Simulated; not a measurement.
## Ga2SSe 3 layers, AB: dipole of the cell against applied field, fitted and tested on a withheld row

System: Ga2SSe 3 layers, AB, 3 Se, 6 Ga and 3 S in the cell. Cell as run: a = 3.682, b = 3.682, c = 38.357 Å, angles 90.0, 90.0, 120.0°, 12 atoms. From the study “3-layer Ga2SSe (AB) in a perpendicular field”.

Method: plane-wave DFT, PBE-D3(BJ), built-in PAW; response to a field along the normal, atoms held. The program's warnings: xc potential rough in thin density. Semilocal functionals give gaps that are too small, and excitons are not included. Spin-orbit coupling is left out.

Results; the value marked ? is withheld:

```csv
applied field (V/Å),dipole of the cell (e·Å)
-0.25,-0.3667
-0.03,-0.0856
0,-0.0473
0.03,-0.0089
0.15,0.1446
0.25,?
```

**Question.** Choose a law, fit it, and give the withheld dipole of the cell (applied field = 0.25 V/Å).

**Law.** In a weak field the induced dipole is proportional to the field, so the points should lie on a straight line whose intercept is the permanent dipole. In symbols, p = c0 + c1 F, with dipole of the cell in e·Å.

**Fit.** Least squares on 5 rows: the means are -0.02 for F and -0.07278 for the value; the sums about the means are Sxx = 0.0848 and Sxy = 0.108388. So c1 = Sxy/Sxx = 1.27816 and c0 = -0.07278 − c1 × (-0.02) = -0.047217.

```csv
applied field (V/Å),computed,fit,computed − fit
-0.25,-0.3667,-0.36676,0.00006
-0.03,-0.0856,-0.08556,-0.00004
0,-0.0473,-0.04722,-0.00008
0.03,-0.0089,-0.00887,-0.00003
0.15,0.1446,0.14451,0.00009
```

The slope, 1.28 e Å²/V, is the response of the cell; times 14.40 eV Å it is a polarisability volume α of 18.4 Å³. Over the cell's area of 11.74 Å², 4πα/A = 19.7 Å, which in a slab model is d (1 − 1/ε).

**Prediction.** At applied field = 0.25 V/Å the law predicts 0.27232 e·Å. The computed value is 0.2728 e·Å, 0.00048 above the prediction (0.2 % of it). The row lies beyond the fitted rows, so this is an extrapolation. The miss is 7.4 times the rms residual of the fit, 0.00006.

Wall times in the study that this comes from, which may hold more runs than are used here (PBE-D3(BJ), Ga2SeS, 12 atoms, k-mesh 18×18×1, cutoff 420 eV), all on 4 threads of Intel Xeon Platinum 8488C (Sapphire Rapids), shared host:

| run | runs | wall time |
| --- | --- | --- |
| SCF, bands and DOS | 2 | 96 s to 1.9 min each |
| SCF and bands | 4 | 78 to 86 s each |

[Logs are printed without paths, hosts, clocks, repeated set-up lines and the standing remarks that a program may print on its own settings, such as how far it seeks lower states.]

[Hosts, paths, dates, database ids (printed as entryN), source tags and the programs' standing remarks are cut or masked in the printed files.]

[Maps of the electrostatic potential energy from the program leave out the sawtooth potential of an applied field or a dipole correction, so their vacuum need not be flat; planar profiles and work functions include it.]
